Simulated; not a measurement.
## AlN: optical spectrum from first principles

What colour and refractive index does AlN have at this level of theory?

Method: DFT, PBE, plane-wave PAW, default files, scalar-relativistic, independent-particle optical response without local fields.

## (1) The starting structure

The structure is cubic, space group F-43m (No. 216). The conventional cell has a = 4.368 Å, b = 4.368 Å, c = 4.368 Å, α = 90.00°, β = 90.00°, γ = 90.00°. Nearest to Al lie 4 N at 1.89 Å. Nearest to N lie 4 Al at 1.89 Å. Farther neighbours, and contacts between anions beyond the nearest, are not listed.

## (2) Ground state and bands

First the ground state: is it a metal or has it a gap?

This step: DFT, PBE, plane-wave PAW, default files, scalar-relativistic, ground state.

The input, input.yaml:

```yaml
crystal:
  lattice:
    - [0.0, 2.1839935596, 2.1839935596]
    - [2.1839935596, 0.0, 2.1839935596]
    - [2.1839935596, 2.1839935596, 0.0]
  atoms:
    - { symbol: Al, position: [0.0, 0.0, 0.0] }
    - { symbol: "N", position: [0.25, 0.25, 0.25] }
kpoints:
  mp_grid: { grid: [9, 9, 9] }
  band_path:
    path:
      - [[0.0, 0.0, 0.0], [0.5, 0.0, 0.5], [0.5, 0.25, 0.75], [0.375, 0.375, 0.75], [0.0, 0.0, 0.0], [0.5, 0.5, 0.5], [0.625, 0.25, 0.625], [0.5, 0.25, 0.75], [0.5, 0.5, 0.5], [0.375, 0.375, 0.75]]
      - [[0.625, 0.25, 0.625], [0.5, 0.0, 0.5]]
    npoints: 6
scf:
  occupations: { method: fermi_dirac, width: 0.05 }
  n_extra_bands: 6
hamiltonian:
  xc: pbe
  pseudopotentials: { kind: paw }
output:
  forces: true
  stress: true
  populations: true
  write_bands: true
  write_density: true
  write_potential: true
  elf: true
  volumetric_format: npy
```

Started as:

```console
$ dft run input.yaml --threads 4 --pin off --max-ram 8192MiB --backend cpu --events-out ev --progress --plain --runs-dir out
```

What it wrote:

```text
scf.n_extra_bands = 6 over 4 filled bands (N_el = 8.0): the run solves 10 bands
Engine: dft, x86_64-unknown-linux-gnu
Pseudopotentials: kind: paw
Pseudopotential: Al, paw, valence charge 3, recommended cutoff 420 eV (normal), Al.paw
Pseudopotential: N, paw, valence charge 5, recommended cutoff 420 eV (normal), N.paw
Functional definition: PBE
  parameter kappa = 0.804
  parameter beta = 0.066725
  exchange = pbe_x(kappa = kappa, mu = beta*pi^2/3)
  correlation = pbe_c(beta = beta)
Crystal: 2 atoms, lattice volume = 20.835 Å³
Basis set: ecut = 420 eV, 411 PW (Γ), exchange–correlation on 48×48×48 points (8 copies of the dense FFT grid, shifted against one another)
Bands: 10, of which v1, the nominal top of the filled ones, is band 4 counted from 1 (3 counted from 0)
Symmetry: 24 space group operations
Space group: F-43m (ITA 216), of the structure as read, at distance tolerance 2.8e-5 Å
k-points: 35 of 729 (time reversal used)
Non-local potential: Al, projectors of the file, l = 0: 2, l = 1: 2, l = 2: 1
Non-local potential: N, projectors of the file, l = 0: 2, l = 1: 2, l = 2: 1
PAW form: soft (Blöchl's): semilocal exchange-correlation on the pseudo side does not see the compensation charge
PAW one-centre angular grid: Al, 110 points (default); XC on 64 Gauss nodes
PAW one-centre angular grid: N, 110 points (default); XC on 64 Gauss nodes
Initial density: superposition of atomic densities (neutral atoms: chi_scale 0, normalization atom), corrected by the library's trained network
Initial wavefunctions: pseudopotential atomic-orbital guess
Functional: x = pbe(κ = 0.804, μ = 0.219515), c = pbe(β = 0.066725)
SCF iter   1: F=—  HF=-924.203378 eV  |F-HF|=—  |Δ(HF+E_count)|=         —  Δρ=7.19e-4  dr2=3.34e-5  ethr=1.77e-3  ⟨swp⟩=4.8  Hψ=2259  notcnv=0  defer=1
preconditioner: auto → none  [insulator: Δε(μ)=3.511 eV  Ē_g=17.826 eV  σ=0.050 eV  W_gap=1.00  n_scr=0 (ndim 8)  ℏωp=23.0 eV  f_vac=0.000  D(μ)=0.00/eV (n_scr^D=0)  ε∞_Penn≈2.7]
SCF iter   2: F=—  HF=-924.203496 eV  |F-HF|=—  |Δ(HF+E_count)|=   1.18e-4  Δρ=3.40e-4  dr2=6.33e-6  ethr=4.18e-7  ⟨swp⟩=2.5  Hψ=766  notcnv=0  defer=8
SCF iter   3: F=—  HF=-924.203531 eV  |F-HF|=—  |Δ(HF+E_count)|=   3.57e-5  Δρ=6.04e-5  dr2=2.40e-7  ethr=7.92e-8  ⟨swp⟩=2.4  Hψ=433  notcnv=0  defer=8
iter 4 did not close the SCF: its close was put off for the readings that it lacked (scf_convergence_deferred on its scf_iter line)
SCF iter   4: F=-924.203532 eV  HF=-924.203532 eV  |F-HF|=2.09e-10  |Δ(HF+E_count)|=   8.06e-7  Δρ=1.11e-5  dr2=1.01e-8  ethr=3.00e-9  ⟨swp⟩=2.4  Hψ=439  notcnv=0  defer=8
iter 5 did not close the SCF: its close was put off for the readings that it lacked (scf_convergence_deferred on its scf_iter line)
SCF iter   5: F=-924.203532 eV  HF=-924.203532 eV  |F-HF|=2.07e-11  |Δ(HF+E_count)|=   2.25e-9  Δρ=2.24e-6  dr2=4.13e-10  ethr=1.26e-10  ⟨swp⟩=2.0  Hψ=415  notcnv=0  defer=8
SCF iter   6: F=-924.203532 eV  HF=-924.203532 eV  |F-HF|=1.14e-12  |Δ(HF+E_count)|=  7.15e-11  Δρ=2.37e-7  dr2=4.90e-12  ethr=5.16e-12  ⟨swp⟩=6.7  Hψ=1696  notcnv=0
SCF 1 converged in 6 iterations: F = -924.203532 eV  dr2 = 4.90e-12
  greatest PAW one-centre occupation: 0.788 electrons in one spin orbital (limit 2), on the N atom at site 1 (counted from 0), in its partial waves of l = 0
NSCF: frozen V_eff on 62 k-points
SCF converged after 6 iterations
Free energy (F): -924.203532 eV
Harris-Foulkes:  -924.203532 eV  (|F-HF|=1.14e-12)
Internal energy: -924.203532 eV  (E = F + TS)
E sigma→0 (E₀):  -924.203532 eV
Fermi energy:    8.749918 eV
--- Per-component energies (eV) ---
  E_band       = 15.387925
  E_kinetic    = 159.508566
  E_local      = -222.792933  (includes V_loc(G=0)·N_el)
  E_nonlocal   = 55.524881
  E_hartree    = 77.212365
  E_xc         = -101.852499
  E_vxc        = -107.979034  (∫ρ·V_xc dr)
  E_paw        = -595.200455  (= ΣΔE_a)
  E_vpaw       = -23.298370  (= ΣTr[D̂ρ^β])
  E_aug_tail   = 0.000098  (compensation charges beyond the density's cutoff)
  E_ewald      = -296.603555
  E_smearing   = -0.000000  (= −TS)
  E_closure    = 0.000000  (closes the sum)
  Σ components = -924.203532   (vs F -924.203532, Δ=0.00e0)
--- Forces (eV/Å), atoms counted from 1 ---
  atom   1  Al     0.00000000    -0.00000000     0.00000000
  atom   2  N     -0.00000000     0.00000000    -0.00000000
  max |Σ_I F_I| component: 1.39e-16 eV/Å
--- Stress (GPa, compression-positive) ---
        4.863880       0.000000      -0.000000
        0.000000       4.863880       0.000000
       -0.000000       0.000000       4.863880
  P = ⅓ Tr σ = 4.8639 GPa (48.639 kbar)
--- Band table (eV; the first three rows and the last of 35) ---
  k-point 0: bands = ["-7.9970", "6.9707", "6.9707", "6.9707", "11.1569", "19.5523", "19.5523", "19.5523", "24.5715", "24.5715"]
  k-point 1: bands = ["-7.8170", "6.0016", "6.9082", "6.9082", "11.9428", "19.0826", "19.7036", "19.7036", "23.2128", "23.2128"]
  k-point 2: bands = ["-7.3124", "4.1816", "6.7586", "6.7586", "13.1715", "18.1737", "19.4867", "19.4867", "22.9523", "22.9523"]
  k-point 34: bands = ["-5.3252", "2.8876", "3.7234", "4.6424", "13.0225", "18.0338", "18.5633", "19.9168", "23.9678", "25.8466"]
--- Löwdin populations: 2 sites ---
  site symbol       q [e]
     0     Al      1.9247
     1      N      6.0148
  spilling = 0.007569 (of n_electrons = 8.000000)
```

Elapsed: 0.32 s, on 4 threads of AMD EPYC 9R45, shared host; peak memory 0.3 GiB.

The column dr2 measures how far the density is from self-consistency, as an energy; F and HF (Harris–Foulkes) agree once it is small.

Read-outs:

```
free energy                  : -924.2035 eV
Fermi energy                 : 8.750 eV
gap by band count            : 3.510 eV
electrons                    : 8
symmetry operations          : 24
pressure                     : 4.864 GPa
gap on the k-mesh            : 3.510 eV
volume                       : 20.83 Å³
gap on the path              : 3.326 eV
least direct gap on the path : 4.186 eV
```

There is a gap, 3.33 eV on the path, so no carriers' term is needed. The cell is left with a pressure of 4.9 GPa, as it stands unrelaxed at this level.

The electronic bands at the labelled points (eV, zero at the Fermi level; v1 is the highest filled band, c1 the lowest empty one):

```
    point     v3     v2     v1    c1     c2     c3     c4
        Γ  -1.78  -1.78  -1.78  2.41  10.80  10.80  10.80
  halfway  -4.66  -2.75  -2.75  4.19   8.49   9.71  12.25
        X  -6.67  -3.55  -3.55  1.55   6.84  12.18  13.94
  halfway  -6.33  -4.17  -4.06  2.79   7.88  11.64  12.12
        W  -5.55  -5.21  -4.46  4.26   9.64  10.20  10.40
  halfway  -5.87  -5.29  -3.75  3.86   8.72  10.94  11.18
        K  -6.03  -5.40  -3.14  3.39   8.33  11.30  12.38
  halfway  -5.32  -3.28  -1.98  5.57   8.51   9.62  10.78
        Γ  -1.78  -1.78  -1.78  2.41  10.80  10.80  10.80
  halfway  -5.03  -2.03  -2.03  4.67   9.20  10.55  10.55
        L  -7.62  -2.26  -2.26  5.60   8.08   9.37   9.37
  halfway  -7.08  -3.76  -2.61  5.41   7.37  10.49  10.53
        U  -6.03  -5.40  -3.14  3.39   8.33  11.30  12.38
  halfway  -5.87  -5.29  -3.75  3.86   8.72  10.94  11.18
        W  -5.55  -5.21  -4.46  4.26   9.64  10.20  10.40
  halfway  -6.91  -4.00  -2.89  5.32   7.48  10.39  10.90
        L  -7.62  -2.26  -2.26  5.60   8.08   9.37   9.37
  halfway  -7.08  -3.76  -2.61  5.41   7.37  10.49  10.53
        K  -6.03  -5.40  -3.14  3.39   8.33  11.30  12.38
jump to U  -6.03  -5.40  -3.14  3.39   8.33  11.30  12.38
  halfway  -6.50  -4.24  -3.44  2.18   7.38  11.92  13.46
        X  -6.67  -3.55  -3.55  1.55   6.84  12.18  13.94
```

The electronic bands as a text plot (rows in eV, shown from -7.6 to 7.5 only):

```
    7.2 |       + ++       ++             + +        + + + +   +
    6.6 |        +                         +          +   +     +
    6.0 |                  ++             ++          ++ ++
    5.3 |                    ++        +++  +        +  +  +
    4.7 |                 +           +      +      +       +
    4.1 |  +++       +++       +    ++        +  +++
    3.4 |           +   ++                     ++            +
    2.8 | +   ++                ++ +                          +
    2.2 |+      +  +              +                            +
    1.5 |        ++                                             +
    0.9 |
    0.3 |
   -0.4 |
   -1.0 |
   -1.6 |**                    *******
   -2.2 | ***              ******* *  ******          *****
   -2.9 |    ***         **                *****     *    ****
   -3.5 |  **   ****   **    **     **      *   *   * *    *  ***
   -4.1 |          ****    **  *                 * * *         *
   -4.8 |    *      **                *      *    * *       * *
   -5.4 |     **      *****  **               ******         *
   -6.0 |           ** ******          *      **** *         **
   -6.7 |       ****                         *      **      *  **
   -7.3 |                               *****         ******
         Γ       X    W  K        Γ      L     U  W     L   K|U X
```

Electrostatic potential energy in the ac plane of a cell with a along [110], b along [-110] and c along [001] of the cube at fractional y = 0.000, with atoms of Al and N within 0.2 Å of it. With pseudopotentials it is smooth inside the atoms' cores, unlike the true potential.

Ten even steps from '0' (-46 eV) to '9' (12 eV), each cell a mean:
```
87788877876888867
67752576667633776
88710178888400488
99820289999501599
99976799999866899
99999999999999999
99999999999999999
99999999999999999
99999999999999999
77899987778999987
76799976766899866
87799877886899868
```

ELF in the ac plane of a cell with a along [110], b along [-110] and c along [001] of the cube at fractional y = 0.000, with atoms of Al and N within 0.2 Å of it. It is the smooth field of the valence electrons, not physical close to the nuclei.

Ten even steps from '_' (0.03) to '@' (0.86), each cell a mean:
```
__::%%@@@@@@%%::____++@@@@@@@@++__
..**@@@@##@@@@**__--@@@@%%%%@@@@--
::##@@**::##@@##::==@@@@--==@@@@==
..++%%##==##%%++..--##%%++++%%##::
__--##%%@@%%**::__..++%%@@@@%%++..
____--##%%**--______::++####++::__
____..::--::__________..----..____
__________________________________
....__________........________....
......______..........________....
____..........________........____
____--++**++--______..++****++..__
```

(Part 1 of 2 ends here.)

[Long decimals in the printed logs are rounded to 6 places.]

[Logs are printed without paths, hosts, clocks, repeated set-up lines and the standing remarks that a program may print on its own settings, such as how far it seeks lower states.]

[Hosts, paths, dates, database ids (printed as entryN), source tags and the programs' standing remarks are cut or masked in the printed files.]

[Where the starting crystal was built by hand or by swapping elements, it need not be the compound's stable phase.]

[The count of steps not shown may lack steps that the program refused or didn't finish.]
